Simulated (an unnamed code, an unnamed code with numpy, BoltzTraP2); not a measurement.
# Strain and the band edges of KAgH2 (invented, alpha-NaFeO2 type), part 2 of 2

Aim: how do the band edges of KAgH2 (invented, alpha-NaFeO2 type) move and split under small strains? The cell was relaxed beforehand at this level; its volume lies 30.6 % under that of the starting entry.

unnamed code; DFT LDA, scalar-relativistic, plane waves, PAW.

So far. Step 5 (Strained cell: uniform, -0.5 %): The pressure is 0.75 GPa.

## 8. Strained cell: along z, +0.5 %

A stretch along z gives the potentials and stresses for that axis.

Contents of input.yaml:

```yaml
crystal:
  lattice:
    - [1.6291816105, 0.9406085961, 5.7430718669]
    - [-1.6291816105, 0.9406085961, 5.7430718669]
    - [0.0, -1.8812167281, 5.7430719437]
  atoms:
    - { symbol: K, position: [1.0, 0.0, 0.0] }
    - { symbol: Ag, position: [0.5, 0.5, 0.5] }
    - { symbol: H, position: [0.2250056803, 0.2250056803, 0.2250056803] }
    - { symbol: H, position: [0.7749943197, 0.7749943197, 0.7749943197] }
kpoints:
  mp_grid: { grid: [9, 9, 9] }
hamiltonian:
  xc: lda
scf:
  occupations: { method: gaussian, width: 0.01 }
  n_extra_bands: 7
output:
  forces: true
  stress: true
  eigenvalues: true
  eigenstates:
    kpoints:
      - [-0.299701514, -0.299701514, 0.262573441]
      - [-0.299701514, 0.262573441, -0.299701514]
      - [0.262573441, -0.299701514, -0.299701514]
      - [0.0, -0.332263502, 0.332263502]
      - [-0.332263502, 0.0, 0.332263502]
      - [-0.332263502, 0.332263502, 0.0]
      - [0.0, 0.5, 0.5]
      - [0.5, 0.0, 0.5]
      - [0.5, 0.5, 0.0]
      - [-0.232601517, -0.48987926, 0.246147553]
      - [-0.232601517, 0.246147553, -0.48987926]
      - [-0.48987926, -0.232601517, 0.246147553]
      - [0.246147553, -0.232601517, -0.48987926]
      - [-0.48987926, 0.246147553, -0.232601517]
      - [0.246147553, -0.48987926, -0.232601517]
  write_potential: true
  volumetric_format: npy
relax:
  adjacent_minimum: "off"
  f_tol: 0.002
  max_steps: 30
```

On the command line:

```sh
$ dft run input.yaml --threads 2 --pin off --max-ram 5120MiB --backend cpu --events-out ev --progress --plain --runs-dir out
```

Numbers of over 12 decimals in the logs are rounded to 6 here.

The log of the run:

```text
[...]
Crystal: 4 atoms, lattice volume = 52.805 Å³
Basis set: ecut = 420 eV, 1051 PW (Γ), FFT grids on a1−a2, a2, −a2+a3
Bands: 22, of which v1, the nominal top of the filled ones, is band 15 counted from 1 (14 counted from 0)
Symmetry: 12 space group operations
[...]
k-points: 85 of 729
[...]
--- Relaxed structure (3 steps of the walk, 2 accepted, 0 SCFs on fresh bases) ---
  F+E_penalty+E_count = -8985.04452106 eV   max|allowed force component| = 3.465e-5 eV/Å
  atoms:
    - { symbol: K, position: [1.0, -1.1102230246251565e-16, -5.551115123125783e-17] }
    - { symbol: Ag, position: [0.500000, 0.500000, 0.5] }
    - { symbol: H, position: [0.225052, 0.225052, 0.225052] }
    - { symbol: H, position: [0.774948, 0.774948, 0.774948] }
[key lines of the parts left out:]
SCF converged after 5 iterations
Free energy (F): -8985.044521 eV
Fermi energy:    9.617215 eV
P = ⅓ Tr σ = -0.2881 GPa (-2.881 kbar)
```

Wall time 12 s (2 threads of Arm Neoverse N1, shared host); peak memory 0.38 GiB.

From the run's Fermi level; bands 1 to 15 are filled. Levels at the listed points:

```tsv
k1	k2	k3	band 13 (eV)	band 14 (eV)	band 15 (eV)	band 16 (eV)	band 17 (eV)	band 18 (eV)
-0.2997	-0.2997	0.2626	-4.368	-3.729	-0.7061	0.596	2.168	3.953
-0.2997	0.2626	-0.2997	-4.368	-3.729	-0.7061	0.596	2.168	3.953
0.2626	-0.2997	-0.2997	-4.368	-3.729	-0.7061	0.596	2.168	3.953
0	-0.3323	0.3323	-4.42	-1.357	-1.288	0.6957	2.329	3.654
-0.3323	0	0.3323	-4.42	-1.357	-1.288	0.6957	2.329	3.654
-0.3323	0.3323	0	-4.42	-1.357	-1.288	0.6957	2.329	3.654
0	0.5	0.5	-4.139	-3.687	-1.106	0.7	2.49	4.121
0.5	0	0.5	-4.139	-3.687	-1.106	0.7	2.49	4.121
0.5	0.5	0	-4.139	-3.687	-1.106	0.7	2.49	4.121
-0.2326	-0.4899	0.2461	-4.358	-2.704	-0.5469	1.264	2.319	3.809
-0.2326	0.2461	-0.4899	-4.358	-2.704	-0.5469	1.264	2.319	3.809
-0.4899	-0.2326	0.2461	-4.358	-2.704	-0.5469	1.264	2.319	3.809
0.2461	-0.2326	-0.4899	-4.358	-2.704	-0.5469	1.264	2.319	3.809
-0.4899	0.2461	-0.2326	-4.358	-2.704	-0.5469	1.264	2.319	3.809
0.2461	-0.4899	-0.2326	-4.358	-2.704	-0.5469	1.264	2.319	3.809
```

## 9. Strained cell: along z, -0.5 %

The opposite sign, so that central differences cancel the even orders.

input.yaml: that of step 8 with these lines changed.

```diff
@@ -2,5 +2,5 @@
   lattice:
-    - [1.6291816105, 0.9406085961, 5.7430718669]
-    - [-1.6291816105, 0.9406085961, 5.7430718669]
-    - [0.0, -1.8812167281, 5.7430719437]
+    - [1.6291816105, 0.9406085961, 5.6859268732]
+    - [-1.6291816105, 0.9406085961, 5.6859268732]
+    - [0.0, -1.8812167281, 5.6859269492]
   atoms:
```

The log of the run:

```text
[...]
Crystal: 4 atoms, lattice volume = 52.279 Å³
Basis set: ecut = 420 eV, 1039 PW (Γ), FFT grids on a1−a2, a2, −a2+a3
Bands: 22, of which v1, the nominal top of the filled ones, is band 15 counted from 1 (14 counted from 0)
Symmetry: 12 space group operations
[...]
k-points: 85 of 729
[...]
--- Relaxed structure (3 steps of the walk, 2 accepted, 0 SCFs on fresh bases) ---
  F+E_penalty+E_count = -8985.04452140 eV   max|allowed force component| = 3.623e-5 eV/Å
  atoms:
    - { symbol: K, position: [1.0, -5.551115123125783e-17, 5.551115123125783e-17] }
    - { symbol: Ag, position: [0.500000, 0.500000, 0.500000] }
    - { symbol: H, position: [0.224947, 0.224947, 0.224947] }
    - { symbol: H, position: [0.775053, 0.775053, 0.775053] }
[key lines of the parts left out:]
SCF converged after 5 iterations
Free energy (F): -8985.044521 eV
Fermi energy:    9.738262 eV
P = ⅓ Tr σ = 0.2927 GPa (2.927 kbar)
```

Run time: 13 s. Hardware: 2 threads; peak memory 0.38 GiB.

From the run's Fermi level; bands 1 to 15 are filled. Levels at the listed points:

```tsv
k1	k2	k3	band 13 (eV)	band 14 (eV)	band 15 (eV)	band 16 (eV)	band 17 (eV)	band 18 (eV)
-0.2997	-0.2997	0.2626	-4.399	-3.755	-0.7045	0.5938	2.198	4.017
-0.2997	0.2626	-0.2997	-4.399	-3.755	-0.7045	0.5938	2.198	4.017
0.2626	-0.2997	-0.2997	-4.399	-3.755	-0.7045	0.5938	2.198	4.017
0	-0.3323	0.3323	-4.451	-1.372	-1.3	0.663	2.335	3.683
-0.3323	0	0.3323	-4.451	-1.372	-1.3	0.663	2.335	3.683
-0.3323	0.3323	0	-4.451	-1.372	-1.3	0.663	2.335	3.683
0	0.5	0.5	-4.172	-3.713	-1.119	0.7082	2.524	4.201
0.5	0	0.5	-4.172	-3.713	-1.119	0.7082	2.524	4.201
0.5	0.5	0	-4.172	-3.713	-1.119	0.7082	2.524	4.201
-0.2326	-0.4899	0.2461	-4.384	-2.725	-0.5385	1.239	2.318	3.849
-0.2326	0.2461	-0.4899	-4.384	-2.725	-0.5385	1.239	2.318	3.849
-0.4899	-0.2326	0.2461	-4.384	-2.725	-0.5385	1.239	2.318	3.849
0.2461	-0.2326	-0.4899	-4.384	-2.725	-0.5385	1.239	2.318	3.849
-0.4899	0.2461	-0.2326	-4.384	-2.725	-0.5385	1.239	2.318	3.849
0.2461	-0.4899	-0.2326	-4.384	-2.725	-0.5385	1.239	2.318	3.849
```

## 10. Deformation potentials

Levels of different cells share no zero. Differences between bands need none; single edges are taken against a deep semicore band.

This step: DFT LDA, scalar-relativistic, plane waves, PAW (unnamed code with numpy post-processing).

This step gave:

```
modulus for uniform scaling (Voigt)     : 48.2 GPa
conduction volume potential             : -1.918 eV, from the deepest semicore band
valence volume potential                : -3.221 eV, from the deepest semicore band
longitudinal constants                  : 27.7, 27.7, 106.7 GPa, along x, y and z of the run's Cartesian frame, ions relaxed
effective acoustic potentials           : 2.2, 4.63 eV, electrons and holes, as the scattering model takes them: the volume part, with a shear part where a uniaxial potential or b and d were obtained; below cubic symmetry the r.m.s. over the strain directions that were run, each counted once
bulk modulus                            : 45.7 GPa
volume deformation potential of the gap : 1.302 eV, dE_gap/dlnV
pressure coefficient of the gap         : -29.9 meV/GPa
```

Central differences at +-0.005; hydro per unit volume strain; mean over a degenerate set; potential at the nuclei: smooth potential under a Gaussian of 0.2 Å, mean over atoms; neither reference gives absolute potentials. Deformation, by row:

```tsv
strain	band	point	kx (Å⁻¹)	ky (Å⁻¹)	kz (Å⁻¹)	dE/d(strain), from the electrostatic potential at the nuclei (eV)	the same from the deepest semicore band (eV)	lowest branch less the mean (eV)	highest branch less the mean (eV)
hydro	conduction	(0.3,0.3,0.74)	0	0.975	-0.49	-	-1.918	-	-
hydro	conduction	Γ-S_0 0.97	0.641	-1.11	0	-	-3.273	-	-
hydro	conduction	F	0.964	0.557	-0.367	-	-1.961	-	-
hydro	valence	(0.23,0.49,0.75)	0.496	0.874	-0.541	-	-3.221	-	-
xx	conduction	(0.3,0.3,0.74)	0	0.975	-0.49	-	-3.339	-	-
xx	conduction	(0.3,0.3,0.74)	0.844	-0.487	-0.49	-	-0.842	-	-
xx	conduction	Γ-S_0 0.97	0.641	-1.11	0	-	-4.413	-	-
xx	conduction	Γ-S_0 0.97	-1.281	0	0	-	-6.984	-	-
xx	conduction	F	0.964	0.557	-0.367	-	1.004	-	-
xx	conduction	F	0	-1.113	-0.367	-	-5.468	-	-
xx	valence	(0.23,0.49,0.75)	0.496	0.874	-0.541	-	0.587	-	-
xx	valence	(0.23,0.49,0.75)	1.005	-0.007	-0.541	-	-9.658	-	-
xx	valence	(0.23,0.49,0.75)	0.509	-0.867	-0.541	-	0.104	-	-
zz	conduction	(0.3,0.3,0.74)	0	0.975	-0.49	-	-2.341	-	-
zz	conduction	Γ-S_0 0.97	0.641	-1.11	0	-	0.701	-	-
zz	conduction	F	0.964	0.557	-0.367	-	-3.38	-	-
zz	valence	(0.23,0.49,0.75)	0.496	0.874	-0.541	-	-3.404	-	-
```

One per cent more volume, by uniform scaling, moves the gap of 1.14 eV by +13 meV.

## 11. Summary of results

```json
{
  "modulus for uniform scaling (Voigt)": "48.2 GPa",
  "conduction volume potential": "-1.918 eV, from the deepest semicore band",
  "valence volume potential": "-3.221 eV, from the deepest semicore band",
  "longitudinal constants": "27.7, 27.7, 106.7 GPa, along x, y and z of the run's Cartesian frame, ions relaxed",
  "effective acoustic potentials": "2.2, 4.63 eV, electrons and holes, as the scattering model takes them: the volume part, with a shear part where a uniaxial potential or b and d were obtained; below cubic symmetry the r.m.s. over the strain directions that were run, each counted once",
  "bulk modulus": "45.7 GPa",
  "volume deformation potential of the gap": "1.302 eV, dE_gap/dlnV",
  "pressure coefficient of the gap": "-29.9 meV/GPa"
}
```

What this shows: The gap changes by 1.30 eV per unit of uniform volume strain, and by -30 meV per GPa of hydrostatic pressure. Uniform shrinking of the cell narrows the gap. Differences between bands need no reference. Shifts of a single edge depend on the reference, and the one used here is not absolute. Spin–orbit coupling is left out, which can shift and split bands of the heavier elements. The structure was built on a prototype and is not known to exist; its stability against other structures was not tested. A zone-centre mode is imaginary: this structure is unstable and would distort. An elastic constant combination is negative: this structure is mechanically unstable. A valley off the symmetry points is so flat that its masses mean little at room temperature. Below cubic symmetry pressure strains the axes unequally, so the pressure coefficient is built from the potentials along the axes and differs from −a/B.

[Launcher and loader lines and one remark on files are left out of these logs.]

[Logs are printed without paths, hosts, clocks, repeated set-up lines and the standing remarks that a program may print on its own settings, such as how far it seeks lower states.]

[Hosts, paths, dates, database ids (printed as entryN), source tags and the programs' standing remarks are cut or masked in the printed files.]
